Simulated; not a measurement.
# Simulated STM of Be(0001)-(√3×√3)R30°-Cl, hcp site, part 3 of 3

Aim: Tersoff-Hamann images and vacuum spectra of Be(0001)-(√3×√3)R30°-Cl, hcp site.

Plane-wave DFT, PBEsol, built-in PAW (the session's first sound run).

So far, work function, upper face (eV): step 2 (relaxing the slab) 3.85.

### Step 3. Images and spectra (continued)

Level of this step: plane-wave DFT, PBEsol, built-in PAW; Tersoff-Hamann images.

States from -0.05 to 0 eV. The planar mean of the window's density by height over the top atom:

```csv
height over the top atom (Å),planar mean of the window's density (e/Å³)
1.50,1.2e-4
1.75,7.0e-5
2.00,4.0e-5
2.25,2.3e-5
2.50,1.3e-5
2.75,7.3e-6
3.00,4.1e-6
3.25,2.3e-6
3.50,1.3e-6
3.75,7.2e-7
4.00,4.0e-7
4.25,2.2e-7
4.50,1.2e-7
4.75,7.0e-8
5.00,3.9e-8
5.25,2.2e-8
5.50,1.3e-8
5.75,7.1e-9
6.00,4.1e-9
6.25,2.3e-9
6.50,1.3e-9
6.75,7.6e-10
```

Projected DOS per atom over height of the atomic layer and energy from the Fermi level. Layers: Be3 Be3 Be3 Be3 Cl from below.

Ten even steps from '0' (0.002 states/eV) to '9' (0.491 states/eV), each cell a mean:
```
12100
11200
20210
22151
00011
00000
00123
00012
00000
21113
01000
22212
22111
22111
32222
31223
31122
31123
32123
43225
33227
33319
```
Columns: height of the atomic layer (Å) from 8.5 to 15.6; rows upwards: energy from the Fermi level (eV) from -4.97 to 3.92.

Band density in the ca plane at fractional y = 0.000, with atoms of Be and Cl within 0.2 Å of it.

Ten steps, logarithmic in the rise over the least value, from '0' (0.00 × 1e-3 Å⁻³) to '9' (8.68 × 1e-3 Å⁻³), each cell a mean:
```
46789987888667888887654456643210000000000000
56899988999867888788753689864210000000000000
57899789999877767788755888864210000000000000
57899789999876666778755878864210000000000000
56899878999766777777754789864210000000000000
46789876788655777667764356653210000000000000
45788865677655676556776423332100000000000000
35678875577766777656887531111100000000000000
35688876678877888766887632111100000000000000
35789987766777888876677533332100000000000000
```
Columns run along c (16.0 Å, from fractional 0.28 to 0.95 of the cell), rows up along a (4.0 Å). Atoms in or near the plane, at fractional coordinates: Be at (0.36, 0.67), Be at (0.43, 0.00), Be at (0.50, 0.67), Be at (0.58, 0.00), Cl at (0.65, 0.67).

Band density in the ca plane at fractional y = 0.000, with atoms of Be and Cl within 0.2 Å of it.

Ten steps, logarithmic in the rise over the least value, from '0' (0.00 × 1e-2 Å⁻³) to '9' (2.63 × 1e-2 Å⁻³), each cell a mean:
```
46789988888667888777653355543110000000000000
56899988999767787788753688764210000000000000
57899889999866666788755887875310000000000000
57899789999866656788755877875310000000000000
56899878999766776778753788764210000000000000
46789877788655676667764355543210000000000000
45788876677655666556775322322100000000000000
35678876677766777656776521111000000000000000
35688887777777888756787531111000000000000000
45789987776677888765576432221100000000000000
```
Columns run along c (16.0 Å, from fractional 0.28 to 0.95 of the cell), rows up along a (4.0 Å). Atoms in or near the plane, at fractional coordinates: Be at (0.36, 0.67), Be at (0.43, 0.00), Be at (0.50, 0.67), Be at (0.58, 0.00), Cl at (0.65, 0.67).

Band density in the ca plane at fractional y = 0.000, with atoms of Be and Cl within 0.2 Å of it.

Ten steps, logarithmic in the rise over the least value, from '0' (0.000 Å⁻³) to '9' (0.064 Å⁻³), each cell a mean:
```
46899999988778999887653456643100000000000000
46899999999888998888743688864210000000000000
46899889999888877777755888864210000000000000
46899889999888777777755877864210000000000000
46899988898877888777754788864210000000000000
46899987788767787667764456643100000000000000
46899987788766777557876423321100000000000000
46899987788766787657887531111000000000000000
46899998888877898767887532111000000000000000
46899998886778999876676433321100000000000000
```
Columns run along c (16.0 Å, from fractional 0.28 to 0.95 of the cell), rows up along a (4.0 Å). Atoms in or near the plane, at fractional coordinates: Be at (0.36, 0.67), Be at (0.43, 0.00), Be at (0.50, 0.67), Be at (0.58, 0.00), Cl at (0.65, 0.67).

By hand: a state at energy E under a flat barrier decays with κ = 0.512 √(barrier in eV) Å⁻¹. For the window at +0.05 V the mean barrier is 3.82 − (+0.03) = 3.80 eV, so κ = 1.00 Å⁻¹ for states at the zone centre; the fit gives 1.13 Å⁻¹. It is larger, as for states with momentum along the surface, which decay faster.

Over the biases and setpoints the corrugation runs from 0.050 to 0.43 Å.

### Step 4. Varying the input

A run with a changed input: it repeats the earlier run that gave the images with kpoints.mp_grid.grid from [18, 18, 1] to [5, 5, 1]; its output block differs too.

input.yaml

```yaml
crystal:
  lattice:
    - [3.9663963493, 0.0, 0.0]
    - [1.9831981747, 3.435, 0.0]
    - [0.0, 0.0, 23.9088110023]
  atoms:
    - { symbol: Be, position: [0.0, 0.3333333333, 0.3555174701] }
    - { symbol: Be, position: [0.3333333333, 0.6666666667, 0.3555174701] }
    - { symbol: Be, position: [0.6666666667, 0.0, 0.3555174701] }
    - { symbol: Be, position: [-1.7e-09, 0.0, 0.4305615616] }
    - { symbol: Be, position: [0.333333335, 0.3333333317, 0.4305615616] }
    - { symbol: Be, position: [0.6666666667, 0.6666666683, 0.4305615616] }
    - { symbol: Be, position: [0.0, 0.3333333333, 0.5055496893] }
    - { symbol: Be, position: [0.3333333333, 0.6666666667, 0.5055496893] }
    - { symbol: Be, position: [0.6666666667, 0.0, 0.5048489819] }
    - { symbol: Be, position: [-0.0002414166, 0.0, 0.5785163825] }
    - { symbol: Be, position: [0.3335747499, 0.3330919168, 0.5785163825] }
    - { symbol: Be, position: [0.6666666667, 0.6669080832, 0.5785163825] }
    - { symbol: Cl, position: [0.6666666667, 1.0, 0.6505951097] }
kpoints:
  mp_grid: { grid: [5, 5, 1] }
hamiltonian:
  xc: pbesol
scf:
  occupations: { method: fermi_dirac, width: 0.05 }
  convergence: { dr2_threshold: 1.0e-09 }
  n_extra_bands: 26
efield:
  axis: 3
  dipole_correction: true
  ramp_position: 0.97
  ramp_width: 0.06
output:
  band_densities: [{ e_range: [-0.4, 0] }, { e_range: [0, 0.4] }]
  write_potential: true
  write_density: true
  volumetric_format: npy
```

Run with:

```sh
$ dft run input.yaml --threads 2 --pin off --max-ram 3072MiB --backend cpu --events-out ev --progress --plain --runs-dir out
```

Numbers of over 12 decimals in the logs are rounded to 6 here.

The program printed:

```text
[...]
Crystal: 13 atoms, lattice volume = 325.747 Å³
Basis set: ecut = 420 eV, 6439 PW (Γ)
Bands: 42, of which v1, the nominal top of the filled ones, is band 16 counted from 1 (15 counted from 0)
Symmetry: 6 space group operations
[...]
k-points: 5 of 25 (time reversal used)
[...]
SCF iter   1: F=—  HF=-2143.395945 eV  |F-HF|=—  |Δ(HF+E_count)|=         —  Δρ=3.36e-3  dr2=3.45e-1  ethr=1.77e-3  p=0.086 e·Å  D=4.77e-2 V/Å  ΔV_dip=-1.14 eV  dr2_dipole=1.15e-1  V_vac-E_F(+/−)=4.09/5.23 eV  ⟨swp⟩=10.2  Hψ=1694  notcnv=0  defer=64
[...]
SCF iter  12: F=-2143.371356 eV  HF=-2143.371356 eV  |F-HF|=2.36e-11  |Δ(HF+E_count)|=  6.49e-10  Δρ=1.21e-7  dr2=1.11e-10  ethr=3.23e-12  p=0.115 e·Å  D=6.41e-2 V/Å  ΔV_dip=-1.53 eV  dr2_dipole=7.42e-13  V_vac-E_F(+/−)=3.80/5.33 eV  ⟨swp⟩=17.4  Hψ=1492  notcnv=0
SCF 1 converged in 12 iterations: F = -2143.371356 eV  dr2 = 1.11e-10
[...]
SCF converged after 12 iterations
Free energy (F): -2143.371356 eV
[...]
Internal energy: -2143.335725 eV  (E = F + TS)
E sigma→0 (E₀):  -2143.353540 eV
Entropy (-TS):   -0.035631 eV (-2.741 meV/atom)
Fermi energy:    -0.197128 eV
Dipole field:    D = 0.064073 V/Å  (p = 0.115343 e·Å, saw-weighted, corrected)
Work function:   Φ+ = 3.7953 eV   Φ− = 5.3272 eV
[...]
--- Band table (eV; the first three rows and the last of 5) ---
  k-point 0: bands = [... 12 lower, -1.0341, -0.7451, -0.7256, -0.3580, -0.1550, -0.1550, 0.4942, 0.4942, ... 22 higher]
  k-point 1: bands = [... 12 lower, -1.9300, -1.3116, -1.1919, -0.0352, 0.6563, 1.5600, 2.1423, 2.4024, ... 22 higher]
  k-point 2: bands = [... 12 lower, -2.5517, -2.0149, -1.2731, -0.1117, 0.9958, 2.1226, 2.3503, 2.7370, ... 22 higher]
  k-point 4: bands = [... 12 lower, -2.5218, -1.0498, -0.7460, -0.2243, 1.3257, 1.9182, 2.6253, 3.4352, ... 22 higher]
--- Band densities, each state counted as filled ---
  window                                       electrons  max residual (eV)  cut levels
  e_range: [-0.4, 0]                            1.040000             5.9e-6           0
  e_range: [0, 0.4]                             1.120000             1.9e-5           0
```

Wall time 5.5 s (2 threads of Arm Neoverse V2, shared host); peak memory 0.47 GiB.

```csv
quantity,this run,earlier run,difference
"work function, upper face (eV)",3.795,3.821,-0.026
"work function, lower face (eV)",5.327,5.387,-0.060
dipole along the normal (e·Å),0.1153,0.1179,-0.0025
decay constant at -0.4 V (Å⁻¹),1.309,1.200,0.11
"corrugation at -0.4 V, setpoint from 3 Å (Å)",0.8676,0.4156,0.45
decay constant at +0.4 V (Å⁻¹),1.039,1.020,0.019
"corrugation at +0.4 V, setpoint from 3 Å (Å)",0.2144,0.2787,-0.064
```

What moves beyond 0.01 in its unit (for the dipole 0.5 % and 5e-5 e·Å, for corrugations under 0.1 Å a tenth of their size): corrugation at -0.4 V, setpoint from 3 Å (+0.452 Å), decay constant at -0.4 V (+0.11 Å⁻¹), corrugation at +0.4 V, setpoint from 3 Å (-0.0643 Å), work function, lower face (-0.0595 eV) and dipole along the normal (-0.00253 e·Å), among others.

The change shows in the results, which are not taken further.

### Step 5. A changed input

Another changed input: it repeats the earlier run that gave the images with efield.dipole_correction from true to false and efield.amplitude to -0.3; its output block differs too.

input.yaml, as its differences from that of step 4:

```diff
@@ -20,3 +20,3 @@
 kpoints:
-  mp_grid: { grid: [5, 5, 1] }
+  mp_grid: { grid: [18, 18, 1] }
 hamiltonian:
@@ -29,5 +29,6 @@
   axis: 3
-  dipole_correction: true
+  dipole_correction: false
   ramp_position: 0.97
   ramp_width: 0.06
+  amplitude: -0.3
 output:
```

The program printed:

```text
[...]
Crystal: 13 atoms, lattice volume = 325.747 Å³
Basis set: ecut = 420 eV, 6439 PW (Γ)
Bands: 42, of which v1, the nominal top of the filled ones, is band 16 counted from 1 (15 counted from 0)
Symmetry: 6 space group operations
[...]
k-points: 37 of 324 (time reversal used)
[...]
SCF iter   1: F=—  HF=-2143.734451 eV  |F-HF|=—  |Δ(HF+E_count)|=         —  Δρ=8.53e-3  dr2=1.01e1  ethr=1.77e-3  p=0.085 e·Å  V_vac-E_F(+/−)=1.34/7.73 eV  ⟨swp⟩=10.8  Hψ=13118  notcnv=0  defer=488
[...]
SCF iter  12: F=-2143.350826 eV  HF=-2143.350826 eV  |F-HF|=9.87e-11  |Δ(HF+E_count)|=   4.68e-9  Δρ=2.03e-7  dr2=3.77e-10  ethr=3.23e-12  p=-0.142 e·Å  V_vac-E_F(+/−)=1.60/7.61 eV  ⟨swp⟩=19.5  Hψ=12349  notcnv=0
SCF 1 converged in 12 iterations: F = -2143.350826 eV  dr2 = 3.77e-10
[...]
SCF converged after 12 iterations
Free energy (F): -2143.350826 eV
[...]
Internal energy: -2143.310593 eV  (E = F + TS)
E sigma→0 (E₀):  -2143.330709 eV
Entropy (-TS):   -0.040234 eV (-3.095 meV/atom)
Fermi energy:    -0.140403 eV
Dipole field:    D = -0.078644 V/Å  (p = -0.141574 e·Å, saw-weighted)
Work function:   not extracted (applied field tilts the vacuum); planar V_es + V_field profile in the machine report
[...]
--- Band table (eV; the first three rows and the last of 37) ---
  k-point 0: bands = [... 12 lower, -1.0299, -0.6953, -0.6679, -0.3633, -0.0957, -0.0957, 0.6275, 0.6275, ... 22 higher]
  k-point 1: bands = [... 12 lower, -1.0771, -0.7432, -0.5908, -0.2894, -0.0193, 0.1736, 0.7767, 0.9147, ... 22 higher]
  k-point 2: bands = [... 12 lower, -1.6040, -0.8444, -0.5211, -0.1480, 0.2638, 0.5487, 1.2888, 1.5484, ... 22 higher]
  k-point 36: bands = [... 12 lower, -3.0209, -0.6073, -0.6073, 0.0767, 1.7998, 1.7998, 2.6534, 3.8044, ... 22 higher]
--- Band densities, each state counted as filled ---
  window                                       electrons  max residual (eV)  cut levels
  e_range: [-0.4, 0]                            1.098765             1.0e-5           0
  e_range: [0, 0.4]                             1.135802             5.3e-5           0
```

The job ended after 37 s (2 threads; peak memory 0.86 GiB).

```csv
quantity,this run,earlier run,difference
dipole along the normal (e·Å),-0.1416,0.1179,-0.26
decay constant at -0.4 V (Å⁻¹),0.9185,1.200,-0.28
"corrugation at -0.4 V, setpoint from 3 Å (Å)",0.3878,0.4156,-0.028
decay constant at +0.4 V (Å⁻¹),0.7799,1.020,-0.24
"corrugation at +0.4 V, setpoint from 3 Å (Å)",0.2934,0.2787,0.015
```

The applied field differs between the two, so the dipoles differ in any case.

With the dipole correction off, the periodic images add a field of their own to the typed one.

Besides the dipole, what moves beyond 0.01 in its unit (for the dipole 0.5 % and 5e-5 e·Å, for corrugations under 0.1 Å a tenth of their size): decay constant at -0.4 V (-0.281 Å⁻¹), decay constant at +0.4 V (-0.24 Å⁻¹), corrugation at -0.4 V, setpoint from 3 Å (-0.0279 Å) and corrugation at +0.4 V, setpoint from 3 Å (+0.0147 Å).

These numbers are not those of the isolated slab.

### Step 6. Outcome

* work function: 3.82 eV
* filled states, sample bias -0.05 V, setpoint the mean density at 3 Å: corrugation 0.24 Å, highest over Cl
* filled states, sample bias -0.05 V, setpoint the mean density at 5 Å: corrugation 0.052 Å, highest over Cl
* filled states, sample bias -0.4 V, setpoint the mean density at 3 Å: corrugation 0.42 Å, highest over Cl
* filled states, sample bias -0.4 V, setpoint the mean density at 5 Å: corrugation 0.14 Å, highest over Cl
* filled states, sample bias -1.2 V, setpoint the mean density at 3 Å: corrugation 0.37 Å, highest over Cl
* filled states, sample bias -1.2 V, setpoint the mean density at 5 Å: corrugation 0.11 Å, highest over Cl
* empty states, sample bias +0.05 V, setpoint the mean density at 3 Å: corrugation 0.43 Å, highest over Cl
* empty states, sample bias +0.05 V, setpoint the mean density at 5 Å: corrugation 0.12 Å, highest over Cl
* empty states, sample bias +0.4 V, setpoint the mean density at 3 Å: corrugation 0.28 Å, highest over Cl
* empty states, sample bias +0.4 V, setpoint the mean density at 5 Å: corrugation 0.050 Å, highest over Cl
* empty states, sample bias +1.2 V, setpoint the mean density at 3 Å: corrugation 0.41 Å, highest over Cl
* empty states, sample bias +1.2 V, setpoint the mean density at 5 Å: corrugation 0.10 Å, highest over Cl

**Reading.** The bright spots lie over Cl in the filled states and over Cl in the empty states, with corrugations from 0.050 to 0.43 Å. Between 3 and 5 Å the density falls as exp(−2κz) with κ from 0.98 to 1.23 Å⁻¹, so the current drops by a factor of 7.1 to 12 per ångström. Windows of 0.1 eV or less hold few states of the mesh, so their images are sensitive to sampling. The Tersoff-Hamann model takes an s-wave tip and leaves out forces between tip and sample. The in-plane cell was held at the value typed in, not relaxed.

[Logs are printed without paths, hosts, clocks, repeated set-up lines and the standing remarks that a program may print on its own settings, such as how far it seeks lower states.]

[Hosts, paths, dates, database ids (printed as entryN), source tags and the programs' standing remarks are cut or masked in the printed files.]
